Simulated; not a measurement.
# Gaps and decay in AlN/GaN stacks, part 2 of 5

Wanted: band edges and complex bands along the stacking of AlN/GaN. The crystals are AlN zinc blende(111) and GaN zinc blende(111), on a common net of side 3.164 Å (+1.7 % and -1.7 % against typed lattice constants near PBE's). Layer spacings come from each crystal relaxed along the normal on that net, and the joins take bond lengths estimated from both crystals. The stacks are then relaxed. The first steps treat the bulk crystals alone.

PBE DFT, plane waves, PAW files (the session's first sound run).

So far, gap on path (eV): step 3 (the bulk crystal and its band edges, strain 0.0169, crystal …) 3.18.

**4. Relaxing along the normal, strain -0.0166, crystal GaN zinc blende(111)**

System of this step: GaN. It takes space group R3m (No. 160, trigonal). Conventional cell: a = 3.164 Å, b = 3.164 Å, c = 7.972 Å, α = 90.00°, β = 90.00°, γ = 120.00°. Nearest to Ga lie 4 N at 1.94 to 1.99 Å. N has 4 Ga at 1.94 to 1.99 Å nearest. Farther neighbours and most contacts between anions are not listed.

The crystal is held to the common net and relaxed along the normal.

input.yaml

```yaml
crystal:
  lattice:
    - [3.164, 0.0, 0.0]
    - [-1.582, 2.7401043776, 0.0]
    - [0.0, 0.0, 7.9722831142]
  atoms:
    - { symbol: Ga, position: [0.0, 0.0, 0.0] }
    - { symbol: "N", position: [0.0, 0.0, 0.25] }
    - { symbol: Ga, position: [0.3333333333, 0.6666666667, 0.3333333333] }
    - { symbol: "N", position: [0.3333333333, 0.6666666667, 0.5833333333] }
    - { symbol: Ga, position: [0.6666666667, 0.3333333333, 0.6666666667] }
    - { symbol: "N", position: [0.6666666667, 0.3333333333, 0.9166666667] }
kpoints:
  mp_grid: { grid: [8, 8, 4] }
scf:
  occupations: { method: fixed }
  max_iter: 120
hamiltonian:
  xc: pbe
output: {}
relax:
  f_tol: 0.01
  max_steps: 40
  cell: { fix: [a, b, angles] }
```

Launch:

```sh
$ dft run input.yaml --threads 4 --pin off --max-ram 10240MiB --backend cpu --events-out ev --progress --plain --runs-dir out
```

Numbers of over 12 decimals in the logs are rounded to 6 here.

The program printed:

```text
[...]
Crystal: 6 atoms, lattice volume = 69.117 Å³
Basis set: ecut = 420 eV, 1347 PW (Γ), exchange–correlation on 48×48×108 points (8 copies of the dense FFT grid, shifted against one another)
Bands: 33, of which v1, the nominal top of the filled ones, is band 27 counted from 1 (26 counted from 0)
Symmetry: 18 space group operations
[...]
k-points: 35 of 256 (time reversal used)
[...]
SCF iter   1: F=—  HF=-12503.662907 eV  |F-HF|=—  |Δ(HF+E_count)|=         —  Δρ=6.87e-4  dr2=1.15e-4  ethr=1.77e-3  ⟨swp⟩=4.9  Hψ=3753  notcnv=0  defer=123
[...]
SCF iter   6: F=-12503.663860 eV  HF=-12503.663860 eV  |F-HF|=2.24e-10  |Δ(HF+E_count)|=   1.03e-7  Δρ=4.99e-6  dr2=1.40e-8  ethr=1.84e-10  ⟨swp⟩=2.6  Hψ=3979  notcnv=0
SCF 1 converged in 6 iterations: F = -12503.663860 eV  dr2 = 1.40e-8
[...]
relax step   1: F+E_penalty+E_count = -12503.66386048 eV  Δ(F+E_penalty+E_count) = +0.000e0 eV  max|allowed force component| = 2.368e-1 eV/Å  Δτ_max = 0.0000 Å  P = +3.978 GPa  Ω = 69.117 Å³  fix = [a, b, alpha, beta, gamma]  reactions: a +7.433, b +7.433 GPa  (6 SCF iters, dr2 threshold 1.00e-7 eV, accepted)
Crystal: 6 atoms, lattice volume = 68.902 Å³
Basis set: ecut = 420 eV, 1335 PW (Γ), exchange–correlation on 48×48×108 points (8 copies of the dense FFT grid, shifted against one another)
[...]
SCF iter   4: F=-12503.669892 eV  HF=-12503.669892 eV  |F-HF|=7.90e-8  |Δ(HF+E_count)|=   3.96e-7  Δρ=2.55e-5  dr2=3.64e-7  ethr=1.11e-9  ⟨swp⟩=3.0  Hψ=4974  notcnv=0
SCF 2 converged in 4 iterations: F = -12503.669892 eV  dr2 = 3.64e-7
relax step   2: F+E_penalty+E_count = -12503.66989196 eV  Δ(F+E_penalty+E_count) = -6.031e-3 eV  max|allowed force component| = 1.775e-1 eV/Å  Δτ_max = 0.0019 Å  P = +4.504 GPa  Ω = 68.902 Å³  energy of the carried Pulay correction = +6.832e-4 eV  fix = [a, b, alpha, beta, gamma]  reactions: a +7.507, b +7.507 GPa  (4 SCF iters, dr2 threshold 6.00e-7 eV, accepted)
Crystal: 6 atoms, lattice volume = 68.722 Å³
[...]
SCF iter   5: F=-12503.674892 eV  HF=-12503.674892 eV  |F-HF|=3.95e-7  |Δ(HF+E_count)|=   3.07e-7  Δρ=1.98e-5  dr2=1.51e-7  ethr=1.11e-9  ⟨swp⟩=4.0  Hψ=4061  notcnv=0
SCF 3 converged in 5 iterations: F = -12503.674892 eV  dr2 = 1.51e-7
relax step   3: F+E_penalty+E_count = -12503.67489173 eV  Δ(F+E_penalty+E_count) = -5.000e-3 eV  max|allowed force component| = 4.586e-3 eV/Å  Δτ_max = 0.0068 Å  P = +4.887 GPa  Ω = 68.722 Å³  energy of the carried Pulay correction = +1.254e-3 eV  fix = [a, b, alpha, beta, gamma]  reactions: a +7.180, b +7.180 GPa  (5 SCF iters, dr2 threshold 6.00e-7 eV, accepted)
[...]
relax step   4: F+E_penalty+E_count = -12503.67477441 eV  Δ(F+E_penalty+E_count) = +1.173e-4 eV  max|allowed force component| = 1.919e-4 eV/Å  Δτ_max = 0.0005 Å  P = +4.727 GPa  Ω = 68.777 Å³  energy of the carried Pulay correction = +1.078e-3 eV  fix = [a, b, alpha, beta, gamma]  reactions: a +7.091, b +7.091 GPa  (4 SCF iters, dr2 threshold 2.26e-7 eV, accepted)
[...]
SCF iter   6: F=-12503.673932 eV  HF=-12503.673932 eV  |F-HF|=3.64e-12  |Δ(HF+E_count)|=  1.24e-10  Δρ=8.94e-8  dr2=3.57e-12  ethr=1.00e-12  ⟨swp⟩=4.0  Hψ=4128  notcnv=0
SCF 5 converged in 6 iterations: F = -12503.673932 eV  dr2 = 3.57e-12
relax step   5: F+E_penalty+E_count = -12503.67393228 eV  Δ(F+E_penalty+E_count) = +8.421e-4 eV  max|allowed force component| = 4.312e-4 eV/Å  Δτ_max = 0.0000 Å  P = +4.708 GPa  Ω = 68.777 Å³  fix = [a, b, alpha, beta, gamma]  reactions: a +7.082, b +7.082 GPa  stress off target by 4.04e-2 GPa on what of the cell is left free  SCF on the basis re-selected at this cell (its energy is not comparable with the rows above)  (6 SCF iters)
basis re-selected at this cell: Δ(F+E_penalty+E_count) = +8.421e-4 eV, ΔP = -0.020 GPa vs the last step (what re-selecting the basis moved, of the pressure what is left beyond the Pulay correction that the steps carried, after the strain that the cell walked since its last selection, with what the two solves' SCF thresholds leave and, on support functions, any second-order correction that the steps lacked; it is no m [...]
SCF converged after 6 iterations
Free energy (F): -12503.673932 eV
[...]
Internal energy: -12503.673932 eV  (E = F + TS)
E sigma→0 (E₀):  -12503.673932 eV
Fermi energy:    9.678963 eV
[...]
--- Forces (eV/Å), atoms counted from 1 ---
  atom   1  Ga     0.00000000     0.00000000     0.00043062
  atom   2  N      0.00000000    -0.00000000    -0.00043170
  atom   3  Ga     0.00000000     0.00000000     0.00043062
  atom   4  N      0.00000000    -0.00000000    -0.00043170
  atom   5  Ga     0.00000000     0.00000000     0.00043062
  atom   6  N      0.00000000    -0.00000000    -0.00043170
  max |Σ_I F_I| component: 3.24e-6 eV/Å
--- Stress (GPa, compression-positive) ---
        7.081761       0.000000      -0.000000
       -0.000000       7.081761      -0.000000
       -0.000000      -0.000000      -0.040406
  P = ⅓ Tr σ = 4.7077 GPa (47.077 kbar)
--- Relaxed structure (4 steps of the walk, 4 accepted, 1 SCFs on fresh bases) ---
[...]
cell:  # Å, volume = 68.7772 Å³
    - [3.164000, 0, 0]
    - [-1.582000, 2.740104, 0]
    - [0, 0, 7.933064]
  atoms:
    - { symbol: Ga, position: [2.1299570034280632e-19, 0, 0.0011421] }
    - { symbol: N, position: [-2.1299570034280622e-19, 0, 0.248858] }
    - { symbol: Ga, position: [0.333333, 0.666667, 0.334475] }
    - { symbol: N, position: [0.333333, 0.666667, 0.582191] }
    - { symbol: Ga, position: [0.666667, 0.333333, 0.667809] }
    - { symbol: N, position: [0.666667, 0.333333, 0.915525] }
```

Wall time 6.9 s (4 threads of Intel Xeon Platinum 8488C (Sapphire Rapids), shared host); peak memory 0.4 GiB; 24 s of CPU time.

The steps of the relaxation:

```csv
step,energy less that of the first step (eV),largest force component (eV/Å),pressure (GPa),volume (Å³)
1,0.0000,0.2368,3.98,69.12
2,-0.0060,0.1775,4.50,68.90
3,-0.0110,0.0046,4.89,68.72
4,-0.0109,0.0002,4.73,68.78
5*,-0.0101,0.0004,4.71,68.78
```

Relaxation steps marked * repeat the geometry before them on a plane-wave basis chosen anew for their cell, so energy and pressure can jump there.

Forces are held to the 18 operations that the run works with; a distortion that breaks them can't arise in this run.

```csv
"conventional cell, symmetrised",before,after,change
a (Å),3.164,3.164,+0.0 %
b (Å),3.164,3.164,+0.0 %
c (Å),7.972,7.933,-0.5 %
volume (Å³/atom),11.52,11.46,-0.5 %
```

Final coordinates:

```cif
data_structure
_symmetry_space_group_name_H-M 'P 1'
_symmetry_Int_Tables_number 1
_cell_length_a 3.1640
_cell_length_b 3.1640
_cell_length_c 7.9331
_cell_angle_alpha 90.000
_cell_angle_beta 90.000
_cell_angle_gamma 120.000
_cell_volume 68.78
loop_
_atom_site_label
_atom_site_type_symbol
_atom_site_fract_x
_atom_site_fract_y
_atom_site_fract_z
_atom_site_occupancy
Ga1 Ga 0.00000 0.00000 0.00114 1
N2 N 0.00000 0.00000 0.24886 1
Ga3 Ga 0.33333 0.66667 0.33448 1
N4 N 0.33333 0.66667 0.58219 1
Ga5 Ga 0.66667 0.33333 0.66781 1
N6 N 0.66667 0.33333 0.91552 1
```

Numbers from this step:

* free energy: -12503.6739 eV
* Fermi energy: 9.679 eV
* pressure: 4.708 GPa

The relaxation ends with a largest force component of 4.3e-4 eV/Å.

**5. The bulk crystal and its band edges, strain -0.0166, crystal GaN zinc blende(111)**

The band edges of the next crystal.

input.yaml

```yaml
crystal:
  lattice:
    - [3.164, 0.0, 0.0]
    - [-1.582, 2.7401043776, 0.0]
    - [0.0, 0.0, 7.9330641038]
  atoms:
    - { symbol: Ga, position: [0.0, 0.0, 0.0011421039] }
    - { symbol: "N", position: [0.0, 0.0, 0.2488578961] }
    - { symbol: Ga, position: [0.3333333333, 0.6666666667, 0.3344754373] }
    - { symbol: "N", position: [0.3333333333, 0.6666666667, 0.5821912294] }
    - { symbol: Ga, position: [0.6666666667, 0.3333333333, 0.6678087706] }
    - { symbol: "N", position: [0.6666666667, 0.3333333333, 0.9155245627] }
kpoints:
  mp_grid: { grid: [12, 12, 4] }
  band_path: { path: [VBM, CBM], npoints: 24 }
scf:
  occupations: { method: fixed }
  max_iter: 120
hamiltonian:
  xc: pbe
output:
  eigenvalues: true
checkpoint:
  write: GaN.run
  compress: false
  write_wavefunctions: false
```

The program printed:

```text
[...]
Crystal: 6 atoms, lattice volume = 68.777 Å³
Basis set: ecut = 420 eV, 1335 PW (Γ)
Bands: 33, of which v1, the nominal top of the filled ones, is band 27 counted from 1 (26 counted from 0)
Symmetry: 18 space group operations
[...]
k-points: 69 of 576 (time reversal used)
[...]
SCF iter   1: F=—  HF=-12503.673743 eV  |F-HF|=—  |Δ(HF+E_count)|=         —  Δρ=6.78e-4  dr2=1.13e-4  ethr=1.77e-3  ⟨swp⟩=4.9  Hψ=7390  notcnv=0  defer=237
[...]
SCF iter   6: F=-12503.674668 eV  HF=-12503.674668 eV  |F-HF|=2.09e-9  |Δ(HF+E_count)|=   1.10e-7  Δρ=4.37e-6  dr2=1.05e-8  ethr=1.66e-10  ⟨swp⟩=6.2  Hψ=8079  notcnv=0
SCF 1 converged in 6 iterations: F = -12503.674668 eV  dr2 = 1.05e-8
[...]
SCF converged after 6 iterations
Free energy (F): -12503.674668 eV
[...]
Internal energy: -12503.674668 eV  (E = F + TS)
E sigma→0 (E₀):  -12503.674668 eV
Fermi energy:    9.678490 eV
[...]
--- Band table (eV; the first three rows and the last of 69) ---
  k-point 0: bands = [... 23 lower, 8.9716, 9.5198, 9.6785, 9.6785, 11.3160, 14.2336, 14.2336, 18.1482, ... 2 higher]
  k-point 1: bands = [... 23 lower, 9.1906, 9.1906, 9.6089, 9.6089, 11.9989, 13.7703, 14.4230, 18.1978, ... 2 higher]
  k-point 2: bands = [... 23 lower, 9.4253, 9.4253, 9.4253, 9.4253, 12.9870, 12.9870, 14.4666, 18.2393, ... 2 higher]
  k-point 68: bands = [... 23 lower, 5.8996, 7.2132, 7.2132, 7.2132, 16.0603, 16.0603, 16.0603, 17.0176, ... 2 higher]
```

It took 6.9 s on 4 threads; peak memory 0.42 GiB.

This step gave:

* free energy: -12503.6747 eV
* Fermi energy: 9.678 eV
* gap on the k-mesh: 1.638 eV
* gap on path: 1.638 eV, by band count; negative where bands overlap
* edge places on path: 0, 0 1/A along the path

Levels at VBM (eV): -5.54, -5.54, -0.71, -0.71, -0.71, -0.71, -0.16, 0.00, 0.00, 1.64, 4.56, 4.56.

The searched edges give 1.64 eV, as on the mesh.

**6. Relaxing the interfaces, stack AlN 2 / GaN 4, atomic layers of each crystal 2×4**

System of this step: AlN (2) / GaN (4). The cell holds 6 atoms: 3 N, 1 Al and 2 Ga. Cell: a = 3.164 Å, b = 3.164 Å, c = 7.817 Å, α = 90.0°, β = 90.0°, γ = 120.0°. Regions: 0: AlN, 2 atoms (1 N and 1 Al); 1: GaN, 4 atoms (2 N and 2 Ga). The structure's axis is c.

The stack is relaxed at a fixed cell, since the spacings at the joins were only estimated. The total length stays as laid.

input.yaml

```yaml
crystal:
  lattice:
    - [3.164, 0.0, 0.0]
    - [-1.582, 2.7401043776, 0.0]
    - [0.0, 0.0, 7.8168405243]
  atoms:
    - { symbol: "N", position: [0.0, 0.0, 0.0] }
    - { symbol: Al, position: [0.3333333333, 0.6666666667, 0.0790951654] }
    - { symbol: "N", position: [0.3333333333, 0.6666666667, 0.3263179451] }
    - { symbol: Ga, position: [0.6666666667, 0.3333333333, 0.4132084785] }
    - { symbol: "N", position: [0.6666666667, 0.3333333333, 0.6646073976] }
    - { symbol: Ga, position: [0.0, 0.0, 0.751497931] }
kpoints:
  mp_grid: { grid: [12, 12, 4] }
scf:
  occupations: { method: fixed }
  max_iter: 120
hamiltonian:
  xc: pbe
output:
  eigenvalues: false
  forces: true
relax:
  f_tol: 0.02
  max_steps: 40
```

The program printed:

```text
settings of this run that can trade accuracy for cost: output.eigenvalues: false. Do not mix this run's numbers with those of runs without the same settings; the input reference describes each key
[...]
Crystal: 6 atoms, lattice volume = 67.770 Å³
Basis set: ecut = 420 eV, 1299 PW (Γ), exchange–correlation on 48×48×108 points (8 copies of the dense FFT grid, shifted against one another)
Bands: 28, of which v1, the nominal top of the filled ones, is band 22 counted from 1 (21 counted from 0)
Symmetry: 6 space group operations
[...]
k-points: 69 of 576 (time reversal used)
[...]
SCF iter   1: F=—  HF=-9259.967458 eV  |F-HF|=—  |Δ(HF+E_count)|=         —  Δρ=1.25e-3  dr2=3.61e-3  ethr=1.77e-3  ⟨swp⟩=4.8  Hψ=7058  notcnv=0  defer=271
[...]
SCF iter   6: F=-9259.967141 eV  HF=-9259.967141 eV  |F-HF|=8.60e-8  |Δ(HF+E_count)|=   6.42e-7  Δρ=1.69e-5  dr2=1.33e-7  ethr=4.77e-9  ⟨swp⟩=2.0  Hψ=6714  notcnv=0
SCF 1 converged in 6 iterations: F = -9259.967141 eV  dr2 = 1.33e-7
[...]
relax step   1: F+E_penalty+E_count = -9259.96714124 eV  Δ(F+E_penalty+E_count) = +0.000e0 eV  max|allowed force component| = 6.544e-1 eV/Å  Δτ_max = 0.0000 Å  (6 SCF iters, dr2 threshold 1.00e-5 eV, accepted)
[...]
SCF iter   4: F=-9259.981584 eV  HF=-9259.981587 eV  |F-HF|=2.75e-6  |Δ(HF+E_count)|=   7.35e-6  Δρ=7.59e-5  dr2=5.97e-6  ethr=6.08e-8  ⟨swp⟩=4.0  Hψ=6503  notcnv=0
SCF 2 converged in 4 iterations: F = -9259.981584 eV  dr2 = 5.97e-6
relax step   2: F+E_penalty+E_count = -9259.98158416 eV  Δ(F+E_penalty+E_count) = -1.444e-2 eV  max|allowed force component| = 2.969e-1 eV/Å  Δτ_max = 0.0173 Å  (4 SCF iters, dr2 threshold 2.68e-5 eV, accepted)
SCF iter   1: F=—  HF=-9259.986877 eV  |F-HF|=—  |Δ(HF+E_count)|=         —  Δρ=1.67e-3  dr2=2.95e-3  ethr=5.89e-5  ⟨swp⟩=3.2  Hψ=4650  notcnv=0  defer=138
[...]
SCF iter   5: F=-9259.986060 eV  HF=-9259.986063 eV  |F-HF|=3.00e-6  |Δ(HF+E_count)|=   4.76e-7  Δρ=4.85e-5  dr2=1.75e-6  ethr=1.25e-8  ⟨swp⟩=4.0  Hψ=6597  notcnv=0
SCF 3 converged in 5 iterations: F = -9259.986060 eV  dr2 = 1.75e-6
[...]
relax step   3: F+E_penalty+E_count = -9259.98606009 eV  Δ(F+E_penalty+E_count) = -4.476e-3 eV  max|allowed force component| = 1.712e-2 eV/Å  Δτ_max = 0.0138 Å  (5 SCF iters, dr2 threshold 5.51e-6 eV, accepted)
[...]
SCF iter   4: F=-9259.986062 eV  HF=-9259.986062 eV  |F-HF|=3.25e-8  |Δ(HF+E_count)|=   2.03e-9  Δρ=6.42e-6  dr2=4.07e-8  ethr=2.27e-10  ⟨swp⟩=4.0  Hψ=6146  notcnv=0
SCF 4 converged in 4 iterations: F = -9259.986062 eV  dr2 = 4.07e-8
relax step   4: F+E_penalty+E_count = -9259.98606205 eV  Δ(F+E_penalty+E_count) = -1.964e-6 eV  max|allowed force component| = 1.755e-2 eV/Å  Δτ_max = 0.0000 Å  (4 SCF iters, accepted)
SCF converged after 4 iterations
Free energy (F): -9259.986062 eV
[...]
Internal energy: -9259.986062 eV  (E = F + TS)
E sigma→0 (E₀):  -9259.986062 eV
Fermi energy:    8.729237 eV
[...]
--- Forces (eV/Å), atoms counted from 1 ---
  atom   1  N      0.00000000    -0.00000000     0.01471185
  atom   2  Al     0.00000000     0.00000000    -0.01756152
  atom   3  N      0.00000000    -0.00000000     0.00683376
  atom   4  Ga     0.00000000     0.00000000    -0.00885721
  atom   5  N      0.00000000    -0.00000000     0.00100795
  atom   6  Ga     0.00000000     0.00000000     0.00380726
  max |Σ_I F_I| component: 5.79e-5 eV/Å
--- Relaxed structure (4 steps of the walk, 4 accepted, 0 SCFs on fresh bases) ---
  F+E_penalty+E_count = -9259.98606205 eV   max|allowed force component| = 1.755e-2 eV/Å
  atoms:
    - { symbol: N, position: [7.27588140920309e-19, 0, 0.00397898] }
    - { symbol: Al, position: [0.333333, 0.666667, 0.080910] }
    - { symbol: N, position: [0.333333, 0.666667, 0.323805] }
    - { symbol: Ga, position: [0.666667, 0.333333, 0.412023] }
    - { symbol: N, position: [0.666667, 0.333333, 0.663370] }
    - { symbol: Ga, position: [-1.5689475163064366e-19, 0, 0.750640] }
[...]
```

It took 7.8 s on 4 threads; peak memory 0.44 GiB; 29 s of CPU time.

Relaxation path:

```csv
step,energy less that of the first step (eV),largest force component (eV/Å)
1,0.0000,0.6544
2,-0.0144,0.2969
3,-0.0189,0.0171
4,-0.0189,0.0176
```

The run keeps the 6 symmetry operations that it works with, so distortions that break them were not tested.

The atoms that moved most (Å):

```csv
atom,dx,dy,dz,length
N1,0.000,0.000,0.031,0.031
N3,0.000,0.000,-0.020,0.020
Al2,0.000,0.000,0.014,0.014
N5,0.000,0.000,-0.010,0.010
Ga4,0.000,0.000,-0.009,0.009
Ga6,0.000,0.000,-0.007,0.007
```

The relaxed structure:

```xyz
6
Lattice="3.1640 0.0000 0.0000 -1.5820 2.7401 0.0000 0.0000 0.0000 7.8168" Properties=species:S:1:pos:R:3 pbc="T T T"
N     0.0000    0.0000    0.0311
Al    0.0000    1.8267    0.6325
N     0.0000    1.8267    2.5311
Ga    1.5820    0.9134    3.2207
N     1.5820    0.9134    5.1855
Ga    0.0000    0.0000    5.8676
```

This step gave:

```yaml
free_energy: -9259.9861 eV
fermi_energy: 8.729 eV
```

The largest force component on a free atom ends at 0.018 eV/Å.

(Continued in part 3 of 5.)

[Logs are printed without paths, hosts, clocks, repeated set-up lines and the standing remarks that a program may print on its own settings, such as how far it seeks lower states.]

[Hosts, paths, dates, database ids (printed as entryN), source tags and the programs' standing remarks are cut or masked in the printed files.]
